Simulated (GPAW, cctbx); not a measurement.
# What do these deviations say about the bonding?

GaBi2C2N, Immm (no. 71), a = 3.4902 Å, b = 3.9308 Å, c = 13.6883 Å, α = 90.00°, β = 90.00°, γ = 90.00°.

| atom | mult. | x | y | z |
| --- | --- | --- | --- | --- |
| Bi1 | 4 | 0 | 0 | 0.3436 |
| Ga1 | 2 | 0 | 0 | 0 |
| N1 | 2 | 0 | 1/2 | 0 |
| C1 | 4 | 0 | 0 | 0.1578 |

The cell comes from substitution in a known structure type and wasn't matched to any measured phase.

Absolute values of the static structure factors of the conventional cell from DFT (PBE, GPAW) against free spherical atoms, in electrons:

| hkl | d (Å) | free atoms | crystal |
| --- | --- | --- | --- |
| 002 | 6.844 | 60.14 | 60.00 |
| 011 | 3.778 | 114.45 | 114.48 |
| 004 | 3.422 | 157.24 | 157.50 |
| 101 | 3.382 | 91.25 | 89.75 |
| 013 | 2.978 | 312.14 | 310.10 |
| 103 | 2.772 | 327.69 | 327.33 |
| 110 | 2.610 | 339.26 | 339.58 |
| 112 | 2.439 | 72.51 | 73.25 |
| 006 | 2.281 | 323.78 | 324.44 |
| 015 | 2.247 | 11.99 | 12.57 |

**Question.** Which way does charge move, and which reflections show it best?

Project each element's phase sum on the total phase. At low angle |F| should rise if density moves to atoms that scatter in phase and fall if it moves to atoms that scatter against it.

| hkl | Bi in phase | Ga in phase | N in phase | C in phase | change (e) | (%) |
| --- | --- | --- | --- | --- | --- | --- |
| 002 | +1.5 | -2.0 | -2.0 | +1.6 | -0.14 | -0.2 |
| 011 | +2.2 | -2.0 | +2.0 | -2.2 | +0.03 | 0.0 |
| 004 | +2.8 | -2.0 | -2.0 | +2.7 | +0.27 | +0.2 |
| 101 | +2.2 | -2.0 | -2.0 | -2.2 | -1.50 | -1.6 |
| 013 | +3.9 | +2.0 | -2.0 | -3.9 | -2.04 | -0.7 |
| 103 | +3.9 | +2.0 | +2.0 | -3.9 | -0.36 | -0.1 |
| 110 | +4.0 | +2.0 | -2.0 | +4.0 | +0.32 | +0.1 |
| 112 | +1.5 | -2.0 | +2.0 | +1.6 | +0.74 | +1.0 |

Low-angle reflections that set elements apart and change by more than 0.05 e: 002, 004, 101, 013, 103, 110 and 112. The real-space density gives Voronoi charges Bi +0.42, Ga +0.35, N -0.41, C -0.38 e. The signs that these charges predict hold for 002, 101, 013, 103 and 112 and fail for 004 and 110, so the simple rule can't give the direction here. The reflections see the density near the nuclei and the atoms' change of size and shape; Voronoi cells count what crosses the midplanes.

Measured cost of the runs behind these results (GaBi2C2N), on shared hosts:

| program | run | level | atoms | k-mesh | cutoff | hardware | wall time |
| --- | --- | --- | --- | --- | --- | --- | --- |
| GPAW | relaxation | PBE | 6 | 5×5×5 | 900 eV | 4 MPI ranks of Arm Neoverse V1 | 20 min |
| GPAW | SCF and density | PBE | 6 | 7×7×7 | 550 eV | 4 MPI ranks of Arm Neoverse V1 | 82 s |
| cctbx | structure factors | – | – | – | – | 1 thread of Arm Neoverse V1 | 0.31 s |

Each time is that of one step. Some steps read the files of earlier runs, which need not all be listed here.
